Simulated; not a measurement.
Computed results, one entry a study.

```xyz
3
Lattice="2.534 0.000 0.000 -1.267 2.195 0.000 0.000 0.000 32.576" Properties=species:S:1:pos:R:3 subject="Cu-Rh-Cu stack of (111) layers: Migdal–Eliashberg transition temperature" method="DFT LDA, scalar-relativistic, plane waves, PAW; PAW set soft_1" program="unnamed code" settings_of_one_run="cutoff 420 eV, 12×12×1 k-mesh, Methfessel-Paxton occupations, smearing width 0.2 eV, 24×24×1 scattering mesh, 3×3×1 q-mesh, PAW set soft 1" cost="9 runs, 26 min in all on 4 threads of Arm Neoverse V1, shared host (the runs of this entry)" notes="Values taken over the cell’s volume include its vacuum. The program’s warnings: eigensolver not converged and symmetry narrowed by fft grid. The resistivity is not converged: the component that moves most changes by 27 % between the two finest meshes at 300 K. The structure is a hand-built model. By the run’s own test λ is not converged in the fine mesh: it moves by 27 % between the two finest. The run’s transport test calls it not converged in the mesh; ρ(300 K) moves by 27 % in the component that moves most. In 3 of the runs shown, the last among them, the self-energy step met imaginary modes and the program fell back to plain Fourier phonons, a sign of a lattice near an instability that the q mesh may not hold. μ* is a typed number, phonons are harmonic, and spin fluctuations are left out; at μ* = 0.13 McMillan’s formula turns 1 % in λ into about 3.4 % in Tc." meshes="q 3×3×1, k 12×12×1, scattering 24×24×1" coupling_constant_lambda="0.635" log_mean_phonon_energy_omega_log="11.4 meV" allen_dynes_tc_at_mu_star_0p1="3.69 K" allen_dynes_tc_at_mu_star_0p13="2.68 K" anisotropic_eliashberg_tc_at_mu_star_0p1="5.09 K" anisotropic_eliashberg_tc_at_mu_star_0p13="4.07 K"
Cu    0.000    0.000    5.559
Rh    0.000    1.463    7.694
Cu    1.267    0.732    9.829
```

[Logs are printed without paths, hosts, clocks, repeated set-up lines and the standing remarks that a program may print on its own settings, such as how far it seeks lower states.]

[Hosts, paths, dates, database ids (printed as entryN), source tags and the programs' standing remarks are cut or masked in the printed files.]
